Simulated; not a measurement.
# Collinear magnetic orders of 1 ML Cr on Mo(001), 2 substrate layers

Aim: find out whether 1 ML Cr on Mo(001), 2 substrate layers carries moments, and which collinear order costs least.

Main program and level: unnamed code; PBE; plane-wave spin-polarised DFT, collinear, PAW, self-consistent single point; PAW set soft_1.

Most raw output is cut from this account.

### Step 1. Set-up

The cell holds 3 atoms: 2 Mo and 1 Cr. Cell: a = 3.147 Å, b = 3.147 Å, c = 16.999 Å, α = 90.0°, β = 90.0°, γ = 90.0°. pseudomorphic film on a typed substrate lattice, hard-sphere layer spacings, unrelaxed, 14 A of vacuum. Vacuum lies along c.

Structure file:

```cif
data_structure
_symmetry_space_group_name_H-M 'P 1'
_symmetry_Int_Tables_number 1
_cell_length_a 3.1468
_cell_length_b 3.1468
_cell_length_c 16.9990
_cell_angle_alpha 90.000
_cell_angle_beta 90.000
_cell_angle_gamma 90.000
_cell_volume 168.33
loop_
_atom_site_label
_atom_site_type_symbol
_atom_site_fract_x
_atom_site_fract_y
_atom_site_fract_z
_atom_site_occupancy
Mo1 Mo 0.00000 0.00000 0.41179 1
Mo2 Mo 0.50000 0.50000 0.50435 1
Cr3 Cr 0.00000 0.00000 0.58821 1
```

### Step 2. Run 1 (ferro +)

The first start has every moment pointing the same way.

Input file input.yaml:

```yaml
crystal:
  lattice:
    - [3.14683, 0.0, 0.0]
    - [0.0, 3.14683, 0.0]
    - [0.0, 0.0, 16.998952]
  atoms:
    - { symbol: Mo, position: [0.0, 0.0, 0.41179] }
    - { symbol: Mo, position: [0.5, 0.5, 0.50435] }
    - { symbol: Cr, position: [0.0, 0.0, 0.58821], spin: 2.5 }
magnetization:
  spin_polarized: true
kpoints:
  mp_grid: { grid: [12, 12, 1] }
hamiltonian:
  xc: pbe
  pseudopotentials: { kind: paw, paw: { folder: soft_1 } }
scf:
  occupations: { method: fermi_dirac, width: 0.15 }
  lower_state_search: "off"
checkpoint:
  write: ground.run
  compress: false
  write_wavefunctions: false
  write_every: 100000
output:
  write_density: true
  write_potential: true
  elf: true
  volumetric_format: npy
```

Started as:

```
dft run input.yaml --threads 4 --pin off --max-ram 8192MiB --backend cpu --events-out ev --progress --plain --runs-dir out
```

Run time: 19 s. Hardware: 4 threads of Arm Neoverse N1, shared host; peak memory 0.6 GiB; 73 s of CPU time.

Site moment by atom:

```csv
atom,site moment (μB)
Mo1,0.26
Mo2,-0.49
Cr3,2.72
```

The run ends ferromagnetic, with moments up to 2.72 μB.

Spin density in the ca plane at fractional y = 0.000, with atoms of Mo and Cr within 0.2 Å of it.

Ten even steps from '0' (0.0 e/Å³) to '9' (3.3 e/Å³), each cell a mean:
```
00000000000000000000000015620000000000000000
00000000000000000000000001100000000000000000
00000000000000000000000000000000000000000000
00000000000000000000000000000000000000000000
00000000000000000000000000000000000000000000
00000000000000000000000000000000000000000000
00000000000000000000000013310000000000000000
00000000000000000000000028930000000000000000
```
Columns run along c (17.0 Å), rows up along a (3.1 Å). Atoms in or near the plane, at fractional coordinates: Mo at (0.41, 0.00), Cr at (0.59, 0.00).

Valence density in the ca plane at fractional y = 0.000, with atoms of Mo and Cr within 0.2 Å of it. It is the smooth field of the valence electrons, not physical close to the nuclei.

Values in e/Å³, 5 rows by 16 columns, each cell a mean:
```
 0  0  0  0  0  0  4  1  1  7  0  0  0  0  0  0
 0  0  0  0  0  0  1  0  0  0  0  0  0  0  0  0
 0  0  0  0  0  0  0  0  0  0  0  0  0  0  0  0
 0  0  0  0  0  0  1  1  0  1  0  0  0  0  0  0
 0  0  0  0  0  0  5  2  1 11  1  0  0  0  0  0
```
Columns run along c (17.0 Å), rows up along a (3.1 Å). Atoms in or near the plane, at fractional coordinates: Mo at (0.41, 0.00), Cr at (0.59, 0.00).

ELF in the ca plane at fractional y = 0.000, with atoms of Mo and Cr within 0.2 Å of it. It is the smooth field of the valence electrons, not physical close to the nuclei.

Values, 5 rows by 16 columns, each cell a mean:
```
0.00 0.00 0.00 0.01 0.04 0.16 0.64 0.40 0.30 0.59 0.20 0.11 0.02 0.00 0.00 0.00
0.00 0.00 0.00 0.02 0.09 0.18 0.29 0.35 0.39 0.22 0.19 0.12 0.02 0.00 0.00 0.00
0.00 0.00 0.00 0.02 0.11 0.25 0.29 0.38 0.42 0.37 0.29 0.13 0.02 0.00 0.00 0.00
0.00 0.00 0.00 0.01 0.07 0.16 0.41 0.35 0.35 0.26 0.16 0.12 0.02 0.00 0.00 0.00
0.00 0.00 0.00 0.01 0.04 0.17 0.61 0.41 0.29 0.72 0.23 0.11 0.02 0.00 0.00 0.00
```
Columns run along c (17.0 Å), rows up along a (3.1 Å). Atoms in or near the plane, at fractional coordinates: Mo at (0.41, 0.00), Cr at (0.59, 0.00).

### Step 3. Start 2: antiferro q=(1/2,1/2,0) +−

Wavevectors q are in fractions of the reciprocal vectors of the first cell as typed.

Opposed moments come next; the k mesh has the same density, so that energies compare.

The cell is doubled to 6 atoms to hold this order.

input.yaml, the sections that differ from step 2:

```yaml
crystal:
  lattice:
    - [6.29366, 0.0, 0.0]
    - [3.14683, 3.14683, 0.0]
    - [0.0, 0.0, 16.998952]
  atoms:
    - { symbol: Mo, position: [0.0, 0.0, 0.41179] }
    - { symbol: Mo, position: [0.5, 0.0, 0.41179] }
    - { symbol: Mo, position: [0.0, 0.5, 0.50435] }
    - { symbol: Mo, position: [0.5, 0.5, 0.50435] }
    - { symbol: Cr, position: [0.0, 0.0, 0.58821], spin: 2.5 }
    - { symbol: Cr, position: [0.5, 0.0, 0.58821], spin: -2.5 }
kpoints:
  mp_grid: { grid: [6, 12, 1] }
# magnetization, hamiltonian, scf, checkpoint: as in step 2
# output: removed
```

Run time: 28 s. Hardware: 4 threads; peak memory 0.97 GiB.

Site moment by atom:

```csv
atom,site moment (μB)
Mo1,0.24
Mo2,-0.24
Mo3,0.00
Mo4,0.00
Cr5,2.59
Cr6,-2.59
```

The run ends antiferromagnetic, with moments up to 2.59 μB, 57.9 meV an atom above the first run in free energy.

### Step 4. Run 3 (antiferro q=(0,1/2,0) +−)

The density is converged from the given moments; the state reached depends on that start.

This order needs a doubled cell of 6 atoms.

This run holds the same structure in another cell (a 6.294 → 3.147 Å, b 4.450 → 6.294 Å, γ 45.0 → 90.0°).

input.yaml, the sections that differ from step 3:

```yaml
crystal:
  lattice:
    - [3.14683, 0.0, 0.0]
    - [0.0, 6.29366, 0.0]
    - [0.0, 0.0, 16.998952]
  atoms:
    - { symbol: Mo, position: [0.0, 0.0, 0.41179] }
    - { symbol: Mo, position: [0.0, 0.5, 0.41179] }
    - { symbol: Mo, position: [0.5, 0.25, 0.50435] }
    - { symbol: Mo, position: [0.5, 0.75, 0.50435] }
    - { symbol: Cr, position: [0.0, 0.0, 0.58821], spin: 2.5 }
    - { symbol: Cr, position: [0.0, 0.5, 0.58821], spin: -2.5 }
kpoints:
  mp_grid: { grid: [12, 6, 1] }
# magnetization, hamiltonian, scf, checkpoint: as in step 3
```

The job ended after 57 s (4 threads; peak memory 1.1 GiB; 3.7 min of CPU time).

Site moment by atom:

```csv
atom,site moment (μB)
Mo1,-0.09
Mo2,0.09
Mo3,0.00
Mo4,0.00
Cr5,2.69
Cr6,-2.69
```

The run ends antiferromagnetic, with moments up to 2.69 μB, 25.2 meV an atom above the first run in free energy.

### Step 5. Ranking

Lowest of the starts tried; no proof of the ground state. Ranking, by row:

```csv
typed order,final state,order kept,energy over the lowest (meV an atom),energy (meV a magnetic atom),largest moment (μB),net moment (μB a cell),atoms
ferro +,ferromagnetic,yes,0,0,2.715,2.818,3
"antiferro q=(0,1/2,0) +-",antiferromagnetic,yes,25.23,75.69,2.692,0,6
"antiferro q=(1/2,1/2,0) +-",antiferromagnetic,yes,57.86,173.6,2.592,0,6
```

### Step 6. Results

```yaml
lowest_state_found: ferromagnetic (typed ferro +)
largest_site_moment_in_that_state: 2.72 μB
net_moment_a_cell_in_that_state: 2.82 μB
next_state: antiferromagnetic, 75.7 meV a magnetic atom higher
```

What this shows: Of the runs that finished, the ferromagnetic state from the start «ferro +» lies lowest, with moments up to 2.72 μB, 76 meV a magnetic atom below the next, an antiferromagnetic state. The moments on Cr change by no more than 5 % between the orders, so they keep their size. These are free energies at a smearing of 0.15 eV.

What this leaves open: Only free energies at a smearing of 0.15 eV are compared; with states at the Fermi level the differences shift at zero width. Only the starts of this study were tried, which is no proof of the ground state: further patterns and wavevectors are not in the ranking. The self-consistent state leaves out spin–orbit coupling, though moments sit on 4d or 5d atoms. The program's own search for lower states was off in the run that this rests on.

[Logs and program files are shortened in this print: banners, set-up blocks, solver, clock and traceback lines can be left out without a mark of their own.]

[Logs are printed without paths, hosts, clocks, repeated set-up lines and the standing remarks that a program may print on its own settings, such as how far it seeks lower states.]

[Hosts, paths, dates, database ids (printed as entryN), source tags and the programs' standing remarks are cut or masked in the printed files.]

[Where a cell is said to come from a database of computed structures, the database is the Materials Project.]
